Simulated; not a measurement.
Some values are withheld and marked by numbers in brackets.

**Vibrations at V_B-H2 in BP (F-43m)**

The cell holds 65 atoms: 31 B, 32 P and 2 H. Its edges and angles: a = 8.981 Å, b = 8.981 Å, c = 8.981 Å, α = 90.0°, β = 90.0°, γ = 90.0°. It derives from BP (space group F-43m). Nearest the centre at fractional (0.500, 0.500, 0.500): H65 at 0.82 Å, H64 at 0.82 Å, P46 at 1.95 Å, P53 at 2.08 Å, P8 at 2.08 Å, P31 at 2.09 Å, B42 at 3.16 Å, B19 at 3.17 Å. The cell carries charge −1.

```yaml
method: plane-wave PAW DFT, LDA; finite-displacement force constants among the atoms nearest to a defect, the others at rest
program: unnamed code
settings: cutoff 420 eV, 1×1×1 k-mesh, smearing width 0.01 eV, host energy dense -438.319 eV/atom, host miss at planned k 0.110542 eV/atom, planned k 1x1x1 Gamma-centred, sites displaced 6, cell from the host's, relaxed in a run of its own
cost: 1 run, 82 s in all on 4 threads of Arm Neoverse V1, shared host (the runs of this entry)
notes: One k-point samples the zone, so gaps and level spacings can miss the band edges. Limits: harmonic modes at zero temperature, the far atoms held, one cell of 65 atoms sampled at the zone centre, and LDA’s own bond lengths, which move frequencies by a few per cent.
atoms_displaced: 6
highest_modes: 2092, 1866, 967, 805 cm⁻¹
highest_mode_lies_on: [1]
```

**Vibrations at V_B-H2 in BP (F-43m)**

The cell holds 65 atoms: 31 B, 32 P and 2 H. Its edges and angles: a = 8.981 Å, b = 8.981 Å, c = 8.981 Å, α = 90.0°, β = 90.0°, γ = 90.0°. It derives from BP (space group F-43m). Nearest the centre at fractional (0.500, 0.500, 0.500): H65 at 0.79 Å, H64 at 0.80 Å, P53 at 2.05 Å, P46 at 2.05 Å, P31 at 2.11 Å, P8 at 2.12 Å, B50 at 3.17 Å, B42 at 3.17 Å.

```yaml
method: plane-wave PAW DFT, LDA; finite-displacement force constants among the atoms nearest to a defect, the others at rest
program: unnamed code
settings: cutoff 420 eV, 1×1×1 k-mesh, smearing width 0.01 eV, host energy dense -438.319 eV/atom, host miss at planned k 0.110542 eV/atom, planned k 1x1x1 Gamma-centred, sites displaced 6, cell from the host's, relaxed in a run of its own
cost: 1 run, 83 s in all on 4 threads of Arm Neoverse V1, shared host (the runs of this entry)
notes: One k-point samples the zone, so gaps and level spacings can miss the band edges. The program’s warnings: structure snapped to symmetry. Limits: harmonic modes at zero temperature, the far atoms held, one cell of 65 atoms sampled at the zone centre, and LDA’s own bond lengths, which move frequencies by a few per cent.
atoms_displaced: 6
highest_modes: [2]
highest_mode_lies_on: 2 H atoms, share 0.97
```

Fill in the bracketed values.

[1] highest mode lies on (B31P32H2 (V_B-H2)): 2 H atoms, share 0.97. The highest mode among the displaced atoms lies at 2092 cm⁻¹, with a share of 0.97 on 2 H atoms.
[2] highest modes (B31P32H2 (V_B-H2)): 2374, 2290, 878, 698 cm⁻¹. The highest mode among the displaced atoms lies at 2374 cm⁻¹, with a share of 0.97 on 2 H atoms.

[Logs are printed without paths, hosts, clocks, repeated set-up lines and the standing remarks that a program may print on its own settings, such as how far it seeks lower states.]

[Hosts, paths, dates, database ids (printed as entryN), source tags and the programs' standing remarks are cut or masked in the printed files.]
